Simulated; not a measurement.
## BeH2 (model cell, started as CdI2 type): phonon inputs changed

Wanted: the effect of changed and faulty phonon settings on BeH2 (model cell, started as CdI2 type).

Calculated with an electronic-structure code; DFT PBEsol, scalar-relativistic, plane waves, PAW.

The structure was built from a prototype and need not be the compound's stable phase.

## Step 1: Starting point

It takes space group P-3m1 (No. 164, trigonal). Conventional cell: a = 2.310 Å, b = 2.310 Å, c = 4.102 Å, α = 90.00°, β = 90.00°, γ = 120.00°. Be has 6 H at 1.60 Å nearest. Nearest to H lie 3 Be at 1.60 Å. Farther neighbours are not listed.

## Step 2: Zone-centre response

The cell comes from relaxations at this level that are not shown. The zone centre comes first: it holds the modes that light can see, as far as symmetry allows. The response to a homogeneous field gives the Born charges and the dielectric tensor, and its change with displacement the Raman tensors.

input.yaml

```yaml
crystal:
  lattice:
    - [2.310161642, 0.0, 0.0]
    - [-1.155080821, 2.0006586688, 0.0]
    - [0.0, 0.0, 4.1024595953]
  atoms:
    - { symbol: Be, position: [0.0, 0.0, 0.0] }
    - { symbol: H, position: [0.3333333333, 0.6666666667, 0.2150500947] }
    - { symbol: H, position: [0.6666666667, 0.3333333333, 0.7849499053] }
kpoints:
  mp_grid: { grid: [12, 12, 6] }
hamiltonian:
  xc: pbesol
scf:
  occupations: { method: fixed }
output:
  eigenvalues: true
phonons:
  method: dfpt
  dielectric: true
  rigid_motions: translations
  raman: true
```

The run is started by

```bash
> dft run input.yaml --threads 4 --pin off --max-ram 7168MiB --backend cpu --events-out ev --progress --plain --runs-dir out
```

Numbers of over 12 decimals in the logs are rounded to 6 here.

The program printed:

```text
Engine: dft, aarch64-unknown-linux-gnu
Pseudopotentials: kind: paw
Pseudopotential: Be, paw, valence charge 2, recommended cutoff 420 eV (normal), Be.paw
Pseudopotential: H, paw, valence charge 1, recommended cutoff 420 eV (normal), H.paw
Functional definition: PBEsol
  exchange = pbesol_x
  correlation = pbesol_c
Crystal: 3 atoms, lattice volume = 18.961 Å³
Basis set: ecut = 420 eV, 373 PW (Γ), exchange–correlation on 32×32×60 points (8 copies of the dense FFT grid, shifted against one another)
Bands: 6, of which v1, the nominal top of the filled ones, is band 2 counted from 1 (1 counted from 0)
Symmetry: 12 space group operations
k-points: 242 of 864 (irreducible under 2 space group operations, time reversal used)
Non-local potential: Be, projectors of the file, l = 0: 2, l = 1: 2, l = 2: 1
Non-local potential: H, projectors of the file, l = 0: 2, l = 1: 1
PAW form: soft (Blöchl's): semilocal exchange-correlation on the pseudo side does not see the compensation charge
PAW frozen core: Be, regenerated for the run's functional, and the local potential with it (the file was generated under x = pbe(κ = 0.804, μ = 0.219515), c = pbe(β = 0.066725))
PAW one-centre angular grid: Be, 110 points (default); XC on 64 Gauss nodes
PAW one-centre angular grid: H, 110 points (default); XC on 64 Gauss nodes
Initial density: superposition of atomic densities (neutral atoms: chi_scale 0, normalization atom), corrected by the library's trained network
Initial wavefunctions: pseudopotential atomic-orbital guess
Functional: x = pbesol(κ = 0.804, μ = 0.123457), c = pbesol(β = 0.046)
SCF iter   1: F=—  HF=-121.560456 eV  |F-HF|=—  |Δ(HF+E_count)|=         —  Δρ=6.76e-3  dr2=4.85e-3  ethr=1.77e-3  ⟨swp⟩=4.9  Hψ=11907  notcnv=0  defer=385
preconditioner: auto → none  [insulator: Δε(μ)=3.785 eV  Ē_g=14.309 eV  n_scr=2 (ndim 8)  ℏωp=17.1 eV  f_vac=0.000  ε∞_Penn≈2.4]
SCF iter   2: F=—  HF=-121.559727 eV  |F-HF|=—  |Δ(HF+E_count)|=   7.29e-4  Δρ=2.71e-3  dr2=7.78e-4  ethr=1.21e-4  ⟨swp⟩=1.3  Hψ=3474  notcnv=0  defer=370
SCF iter   3: F=—  HF=-121.559711 eV  |F-HF|=—  |Δ(HF+E_count)|=   1.60e-5  Δρ=2.45e-4  dr2=5.65e-6  ethr=1.94e-5  ⟨swp⟩=3.0  Hψ=2377  notcnv=0  defer=412
SCF iter   4: F=—  HF=-121.559715 eV  |F-HF|=—  |Δ(HF+E_count)|=   4.36e-6  Δρ=6.11e-5  dr2=3.81e-7  ethr=1.41e-7  ⟨swp⟩=2.0  Hψ=1767  notcnv=0
SCF iter   5: F=—  HF=-121.559716 eV  |F-HF|=—  |Δ(HF+E_count)|=   6.31e-7  Δρ=3.70e-6  dr2=2.89e-9  ethr=9.53e-9  ⟨swp⟩=2.4  Hψ=1917  notcnv=0
SCF iter   6: F=—  HF=-121.559716 eV  |F-HF|=—  |Δ(HF+E_count)|=  6.37e-10  Δρ=7.58e-7  dr2=1.44e-10  ethr=2.50e-12  ⟨swp⟩=7.1  Hψ=7682  notcnv=0
SCF iter   7: F=-121.559716 eV  HF=-121.559716 eV  |F-HF|=8.24e-13  |Δ(HF+E_count)|=  2.52e-11  Δρ=8.07e-8  dr2=1.88e-12  ethr=2.50e-12  ⟨swp⟩=5.4  Hψ=4216  notcnv=0
SCF 1 converged in 7 iterations: F = -121.559716 eV  dr2 = 1.88e-12
  greatest PAW one-centre occupation: 0.350 electrons in one spin orbital (limit 2), on the H atom at site 2 (counted from 0), in its partial waves of l = 0
DFPT response loops at Γ: preconditioner auto → none (the input reference at scf.mixing.eps_inf says where Resta's filter doesn't serve); β = 0.50; Broyden in place of MSR1
── the response to a field inside a basis, on 20×20×10 k-points: an SCF that follows is theirs, and a resumed run solves both again ──
Bands: 3, of which v1, the nominal top of the filled ones, is band 2 counted from 1 (1 counted from 0)
k-points: 1050
Initial density: handed on by an earlier stage of this run
Initial wavefunctions: pseudopotential atomic-orbital guess (no wavefunctions were taken with the density)
Eigensolver: Dense (1050 Hₖ)
SCF iter   1: F=—  HF=-121.562098 eV  |F-HF|=—  |Δ(HF+E_count)|=         —  Δρ=4.05e-4  dr2=3.75e-6  ethr=1.00e-1
preconditioner: auto → none  [insulator: Δε(μ)=3.750 eV  Ē_g=10.060 eV  n_scr=2 (ndim 8)  ℏωp=17.1 eV  f_vac=0.000  ε∞_Penn≈3.9]
SCF iter   2: F=—  HF=-121.562105 eV  |F-HF|=—  |Δ(HF+E_count)|=   6.66e-6  Δρ=2.05e-4  dr2=9.32e-7  ethr=9.39e-8
SCF iter   3: F=—  HF=-121.562108 eV  |F-HF|=—  |Δ(HF+E_count)|=   2.46e-6  Δρ=5.67e-6  dr2=2.57e-9  ethr=2.33e-8
SCF iter   4: F=—  HF=-121.562108 eV  |F-HF|=—  |Δ(HF+E_count)|=   1.55e-9  Δρ=9.21e-7  dr2=2.71e-10  ethr=6.42e-11
SCF iter   5: F=-121.562108 eV  HF=-121.562108 eV  |F-HF|=2.79e-12  |Δ(HF+E_count)|=  7.92e-11  Δρ=1.27e-7  dr2=1.23e-12  ethr=6.78e-12
SCF 1 converged in 5 iterations: F = -121.562108 eV  dr2 = 1.23e-12
DFPT response loops at Γ: mixed as the last ones told, above
DFPT response loops at Γ: mixed as the last ones told, above
SCF converged after 7 iterations
Free energy (F): -121.559716 eV
Harris-Foulkes:  -121.559716 eV  (|F-HF|=8.24e-13)
Internal energy: -121.559716 eV  (E = F + TS)
E sigma→0 (E₀):  -121.559716 eV
Fermi energy:    1.129476 eV
--- Per-component energies (eV) ---
  E_band       = -11.087456
  E_kinetic    = 48.158393
  E_local      = -43.130162  (includes V_loc(G=0)·N_el)
  E_nonlocal   = 7.132021
  E_hartree    = 11.640430
  E_xc         = -37.421413
  E_vxc        = -44.026795  (∫ρ·V_xc dr)
  E_paw        = -58.095342  (= ΣΔE_a)
  E_vpaw       = -2.499283  (= ΣTr[D̂ρ^β])
  E_aug_tail   = -0.002494  (compensation charges beyond the density's cutoff)
  E_ewald      = -49.850680
  E_core_change = 0.009531  (= ΣΔE_core)
  E_smearing   = -0.000000  (= −TS)
  E_closure    = 0.000000  (closes the sum)
  Σ components = -121.559716   (vs F -121.559716, Δ=0.00e0)
--- Band table (eV; the first three rows and the last of 242) ---
  k-point 0: bands = ["-8.6801", "-2.9764", "5.6067", "19.2508", "19.2508", "21.8001"]
  k-point 1: bands = ["-8.5520", "-3.4595", "6.5939", "19.2644", "19.2644", "20.5848"]
  k-point 2: bands = ["-8.2442", "-4.3493", "9.0354", "16.5609", "19.2917", "19.2917"]
  k-point 241: bands = ["-3.3633", "0.4527", "5.8614", "9.9115", "11.3330", "12.0163"]
--- Phonons (Γ-DFPT): 4 representative perturbations + reference, on 242 of 864 k-points (Σ response iterations 14) ---
  k mesh reduced under 2 symmetry operations, with k and −k counted as one. Each operation leaves every solved perturbation unchanged. A smaller set is not considered because the run solves the response to a homogeneous field
  ASR residual: 4.180e-5 → 0.000e0 eV/Å²; symmetrization residual: 7.235e-6 eV/Å²
  ASR residual per site (eV/Å²): 2.73e-5 4.18e-5 4.18e-5
  Γ frequencies (cm⁻¹): 0.00 0.00 0.00 757.39 757.39 1293.38 1293.38 1309.79 1369.21
  ε∞ (high-frequency dielectric tensor):
        6.394270     0.000000     0.000000
        0.000000     6.394270     0.000000
        0.000000    -0.000000     3.356856
  ε⁰ (static dielectric tensor: ions relaxed, cell fixed):
       19.731826     0.000000     0.000000
        0.000000    19.731826     0.000000
        0.000000     0.000000     3.645021
  ε⁰ − ε∞ (ionic part):
       13.337555     0.000000     0.000000
        0.000000    13.337555     0.000000
        0.000000     0.000000     0.288164
  softest optical mode at Γ: 757.39 cm⁻¹; the repairs (sum rule, projections) moved no ω² at Γ by more than (5.37 cm⁻¹)²
  Born effective charges Z* (e; rows j = field, columns β = displacement):
    site 0:
         2.20386    0.00000    0.00000
        -0.00000    2.20386   -0.00000
         0.00000   -0.00000    0.56021
    site 1:
        -1.10193   -0.00000   -0.00000
         0.00000   -1.10193    0.00000
        -0.00000    0.00000   -0.28010
    site 2:
        -1.10193   -0.00000   -0.00000
         0.00000   -1.10193    0.00000
        -0.00000    0.00000   -0.28010
  Z* charge neutrality: 8.100e-4 e pre-enforcement
  solved inside a basis spanned on kpoints, on 20×20×10 k-points transformed towards the longest dipole: ε∞ is read to err by 2.1e-2, Z* by 9.2e-3 e (field_mesh: kpoints solves on kpoints); Z* is corrected for what the basis lacks
  Raman tensors (in the event stream and the table raman_tensors.tsv): an entry may err by 2.0e-2 Å², one of the second-order susceptibility by 4.7e-20 pm/V (basis, points and sum rule); their sum over the sites missed zero by 2.220e-16 Å² ahead of its enforcement
  optical modes at Γ without the LO–TO term, one row a degenerate level:
      ω (cm⁻¹)  modes    IR ((D/Å)²/amu)  static Raman (Å⁴/amu)  depolarisation
        757.39      2           136.0323                 0.0000               —
       1293.38      2             0.0000               104.8185           0.750
       1309.79      1             4.3948                 0.0000               —
       1369.21      1             0.0000               908.5059           0.000
  optical modes at Γ + LO–TO along q̂ = [1.0000, 0.0000, 0.0000]:
      ω (cm⁻¹)  modes    IR ((D/Å)²/amu)  static Raman (Å⁴/amu)  depolarisation
        757.39      1            68.0161                 0.0000               —
       1293.38      2             0.0000               104.8185           0.750
       1309.79      1             4.3948                 0.0000               —
       1330.47      1            68.0161                 0.0000               —
       1369.21      1             0.0000               908.5059           0.000
  optical modes at Γ + LO–TO along q̂ = [0.0000, 1.0000, 0.0000]:
      ω (cm⁻¹)  modes    IR ((D/Å)²/amu)  static Raman (Å⁴/amu)  depolarisation
        757.39      1            68.0161                 0.0000               —
       1293.38      2             0.0000               104.8185           0.750
       1309.79      1             4.3948                 0.0000               —
       1330.47      1            68.0161                 0.0000               —
       1369.21      1             0.0000               908.5059           0.000
  optical modes at Γ + LO–TO along q̂ = [0.0000, 0.0000, 1.0000]:
      ω (cm⁻¹)  modes    IR ((D/Å)²/amu)  static Raman (Å⁴/amu)  depolarisation
        757.39      2           136.0323                 0.0000               —
       1293.38      2             0.0000               104.8185           0.750
       1364.85      1             4.3948                 0.0000               —
       1369.21      1             0.0000               908.5059           0.000
```

It took 3.4 min on 4 threads of Arm Neoverse N1, shared host; peak memory 1.5 GiB.

Numbers from this step:

| Property | Result |
| --- | --- |
| gap on the k-mesh | 3.815 eV |
| volume per atom | 6.320 Å³ |
| sum-rule residual before enforcement | 4.18e-5 eV/Å² |
| miss of the charge sum rule | 8.10e-4 e |
| estimated error of the dielectric tensor | 0.02104 |
| estimated error of the Born charges | 0.009164 e |
| point group | -3m |
| highest optical mode at the zone centre (no LO-TO term) | 1369 cm⁻¹ |
| lowest optical zone-centre mode | 757.4 cm⁻¹ |
| mean high-frequency dielectric constant | 5.382 |
| largest Born charge (third of the trace) | 1.656 e |
| mean static dielectric constant | 14.37 |
| top of the zone-centre spectrum with the field | 1369 cm⁻¹ |

Without the LO-TO term. Patterns of degenerate modes are one choice out of their space. The modes at Γ (shares of kinetic energy by element, %):

| mode | frequency (cm⁻¹) | symmetry | Be % | H % |
| --- | --- | --- | --- | --- |
| 1 | 0.0 | acoustic | 82 | 18 |
| 2 | 0.0 | acoustic | 82 | 18 |
| 3 | 0.0 | acoustic | 82 | 18 |
| 4 | 757.4 | Eu | 18 | 82 |
| 5 | 757.4 | Eu | 18 | 82 |
| 6 | 1293.4 | Eg | 0 | 100 |
| 7 | 1293.4 | Eg | 0 | 100 |
| 8 | 1309.8 | A2u | 18 | 82 |
| 9 | 1369.2 | A1g | 0 | 100 |

Displacements in mode 4 (757.4 cm⁻¹), the largest set to 1:
```
Be1  0.00 -0.22  0.00
H2   0.00  1.00  0.00
H3   0.00  1.00  0.00
```

Displacements in mode 8 (1309.8 cm⁻¹), the largest set to 1:
```
Be1  0.00  0.00 -0.22
H2   0.00  0.00  1.00
H3   0.00  0.00  1.00
```

Before it was imposed, the acoustic sum rule was missed by 4.2e-5 eV/Å² and the charge sum rule by 8.1e-4 e. Small misses are needed for a sound result but don't prove that mesh and cutoff are converged. The lowest optical mode is real, 757 cm⁻¹.

## Step 3: The dispersion

Stability and thermal properties need the whole zone. Linear response on a 6×6×2 q mesh gives force constants as far as a supercell of that size would, and the tensors from the zone-centre run are typed in so that the long-range dipole term is interpolated apart.

input.yaml, the sections that differ from step 2:

```yaml
phonons:
  method: dfpt
  qmesh: [6, 6, 2]
  temperatures: { t_max: 1000, t_step: 50 }
  qpath:
    path:
      - [[0.0, 0.0, 0.0], [0.5, 0.0, 0.0], [0.33333333, 0.33333333, 0.0], [0.0, 0.0, 0.0], [0.0, 0.0, 0.5], [0.5, 0.0, 0.5], [0.33333333, 0.33333333, 0.5], [0.0, 0.0, 0.5]]
      - [[0.5, 0.0, 0.5], [0.5, 0.0, 0.0]]
      - [[0.33333333, 0.33333333, 0.5], [0.33333333, 0.33333333, 0.0]]
    npoints: 10
  non_analytic_term:
    high_frequency_dielectric_tensor: [[6.3943, 0.0, 0.0], [0.0, 6.3943, 0.0], [0.0, 0.0, 3.3569]]
    born_effective_charges:
      - { species: Be, tensor: [[2.2039, 0.0, 0.0], [0.0, 2.2039, 0.0], [0.0, 0.0, 0.5602]] }
      - { species: H, tensor: [[-1.1019, 0.0, 0.0], [0.0, -1.1019, 0.0], [0.0, 0.0, -0.2801]] }
      - { species: H, tensor: [[-1.1019, 0.0, 0.0], [0.0, -1.1019, 0.0], [0.0, 0.0, -0.2801]] }
    source: "zone-centre run at this cell"
# crystal, kpoints, hamiltonian, scf, output: as in step 2
```

The program printed:

```text
Warning: phonons: the dynamical matrix that this run interpolates holds no multipole term above the dipole-dipole one, and a site of this crystal is no centre of inversion, so its interpolated transverse optical and acoustic branches and sound speeds can stay off near Gamma, and the density of states and the thermodynamics with them. What a run solves at a wave vector of phonons.qpoints, Gamma apart, where the deck admits one, is free of this, and under fd what a larger phonons.supercell samples
[...]
Crystal: 3 atoms, lattice volume = 18.961 Å³
Basis set: ecut = 420 eV, 373 PW (Γ), exchange–correlation on 32×32×60 points (8 copies of the dense FFT grid, shifted against one another)
Bands: 6, of which v1, the nominal top of the filled ones, is band 2 counted from 1 (1 counted from 0)
Symmetry: 12 space group operations
k-points: 100 of 864
[...]
SCF iter   1: F=—  HF=-121.560456 eV  |F-HF|=—  |Δ(HF+E_count)|=         —  Δρ=6.76e-3  dr2=4.85e-3  ethr=1.77e-3  ⟨swp⟩=5.0  Hψ=4919  notcnv=0  defer=154
[...]
SCF iter   7: F=-121.559716 eV  HF=-121.559716 eV  |F-HF|=9.09e-13  |Δ(HF+E_count)|=  2.28e-11  Δρ=8.92e-8  dr2=2.07e-12  ethr=1.00e-12  ⟨swp⟩=6.3  Hψ=2991  notcnv=0
SCF 1 converged in 7 iterations: F = -121.559716 eV  dr2 = 2.07e-12
[...]
NSCF: frozen V_eff on 100 k-points
[...]
DFPT response loops at q = (0, 0, 0) (fractional): preconditioner auto → none (the input reference at scf.mixing.eps_inf says where Resta's filter doesn't serve); β = 0.50; Broyden in place of MSR1
[...]
WARN: phonons: 24 modes above zero would be rigid motions if what is in doubt were free, and are counted in the zero-point energy, free energy, entropy and heat capacity. With what each adds to F at 1000 K, by the weight of its row in the mesh: 10.27 cm⁻¹ (-0.000 eV; rigid weight 1.000, of which rotation 0.000), 10.27 cm⁻¹ (-0.000 eV; rigid weight 1.000, of which rotation 0.000), 20.13 cm⁻¹ (-0.000 eV; rigid weight 1.000, of which rotation 0.000), 20.13 cm⁻¹ (-0.000 eV; rigid weight 1.000, of which rotation 0.000), 20.74 cm⁻¹ (-0.000 eV; rigid weight 1.000, of which rotation 0.000), 29.19 cm⁻¹ (-0.000 eV; [rest of the remark cut]
SCF converged after 7 iterations
Free energy (F): -121.559716 eV
[...]
Internal energy: -121.559716 eV  (E = F + TS)
E sigma→0 (E₀):  -121.559716 eV
Fermi energy:    1.129476 eV
[...]
--- Band table (eV; the first three rows and the last of 100) ---
[...]
--- Phonons (Γ-DFPT): 4 representative perturbations + reference (Σ response iterations 14) ---
  ASR residual: 4.819e-5 → 0.000e0 eV/Å²; symmetrization residual: 5.251e-8 eV/Å²
  ASR residual per site (eV/Å²): 2.80e-5 4.82e-5 4.82e-5
  Γ frequencies (cm⁻¹): 0.00 0.00 0.00 757.39 757.39 1293.38 1293.38 1309.79 1369.21
--- Phonons (arbitrary-q DFPT): 14 irreducible q on the 6×6×2 mesh ---
  q = [0.0000, 0.0000, 0.0000] (star 1, of the zone-centre solve; hermiticity 1.01e-8, symmetrization 5.64e-15): -0.00 -0.00 0.00 757.39 757.39 1293.38 1293.38 1309.79 1369.21
  q = [0.0000, 0.0000, -0.5000] (star 1, 4 solved perturbations in 684 linear systems a pass and spin channel, the states on 242 of 864 k-point pairs; hermiticity 1.02e-8, symmetrization 2.65e-11): 52.27 52.27 106.38 770.66 770.66 1289.08 1289.08 1367.90 1367.92
  q = [0.0000, 0.1667, 0.0000] (star 6, 6 solved perturbations on 468 of 864 k-point pairs; hermiticity 1.29e-8, symmetrization 4.62e-10): 119.51 200.54 358.75 870.92 1153.29 1248.61 1311.26 1348.33 1359.07
[...]
sum rule: each row above includes the acoustic sum rule's correction from the zone centre's row sums; it moved no ω² by more than (3.61 cm⁻¹)²
  mesh force constants: q→R imaginary residual 1.07e-18; ASR residual 4.819e-5 → 0.000e0 eV/Å²; symmetrization residual 7.105e-15 eV/Å²
  interpolated dispersion: 94 rows × 9 modes
  density of states and harmonic sums: on the 30×30×16 q-mesh, interpolated from the force constants of a 6×6×2 supercell (with the dipole–dipole term of supplied tensors)
  largest difference from the sums on the solved wave vectors: F 6.94e-3 eV, S 1.06e-5 and C_V 3.45e-6 eV/K
  zero-point energy: 0.525171 eV/cell   skipped modes (ω ≤ 0): 3   rigid motions above zero, counted: 24   left out of the sums: 2.31e-5 of the cell's modes: C_V's classical limit lies that fraction below 3 k_B per atom; for a crystal, a wire or a layer, F and S can be off by more, and a phonons.interpolated_qmesh denser along its periods is the remedy for the sampling
```

Wall time 3.9 min (4 threads); peak memory 0.5 GiB.

This step gave:

```yaml
sum_rule_residual_before_enforcement: 4.82e-5 eV/Å²
lowest_frequency_on_the_path: 0 cm⁻¹
highest_frequency_on_the_path_or_at_a_solved_wavevector: 1444 cm⁻¹
mean_frequency: 941.3 cm⁻¹
debye_temperature_second_moment: 1913 K
logarithmic_mean_frequency: 799 cm⁻¹
lowest_mode_on_the_q_mesh_acoustic_modes_at_gamma_apart: 52.27 cm⁻¹
zero_point_energy_per_atom: 175.1 meV
heat_capacity_at_300_k: 7.988 J/(mol atoms K)
vibrational_entropy_at_300_k: 5.659 J/(mol atoms K)
```

Frequencies (cm⁻¹) solved at each irreducible wavevector; negative means imaginary. Frequencies by wavevector, by row:

```
q in reciprocal lattice units  star  mode 1  mode 2  mode 3  mode 4  mode 5  mode 6  mode 7  mode 8  mode 9
                        0 0 0     1       0       0       0   757.4   757.4    1293    1293    1310    1369
                     0 0 -0.5     1    52.3    52.3   106.4   770.7   770.7    1289    1289    1368    1368
                   0 0.1667 0     6   119.5   200.5   358.8   870.9    1153    1249    1311    1348    1359
                0 0.1667 -0.5     6   154.2   202.3   341.8   872.1    1161    1235    1244    1338    1359
                   0 0.3333 0     6   269.9   296.1   611.7    1013    1086    1188    1264    1340    1394
                0 0.3333 -0.5     6   284.2   294.6   601.3    1013    1090    1181    1263    1348    1387
                     0 -0.5 0     3   313.2   345.2   701.4    1042    1128    1182    1200    1347    1412
                  0 -0.5 -0.5     3   319.2   342.9     695    1047    1143    1174    1194    1354    1412
              0.1667 0.1667 0     6   225.7     342   543.1   976.5    1057    1228    1302    1323    1383
           0.1667 0.1667 -0.5     6   241.2   350.2     525   976.2    1057    1219    1317    1322    1369
              0.1667 0.3333 0    12   302.8   447.1   656.2    1064    1092    1186    1264    1325    1422
           0.1667 0.3333 -0.5    12   308.9   449.8   649.8    1064    1095    1180    1273    1334    1420
              0.3333 0.3333 0     2   321.6     589     589    1124    1124    1134    1292    1292    1444
           0.3333 0.3333 -0.5     2   324.4   588.8   588.8    1122    1122    1135    1303    1303    1442
```

Symmetry leaves 14 wavevectors to solve. The lowest mode among them, the acoustic zeros apart, lies at q = (0, 0, -0.5) and is real, 52.3 cm⁻¹.

[end of part 1 of 2]

[Logs are printed without paths, hosts, clocks, repeated set-up lines and the standing remarks that a program may print on its own settings, such as how far it seeks lower states.]

[Hosts, paths, dates, database ids (printed as entryN), source tags and the programs' standing remarks are cut or masked in the printed files.]
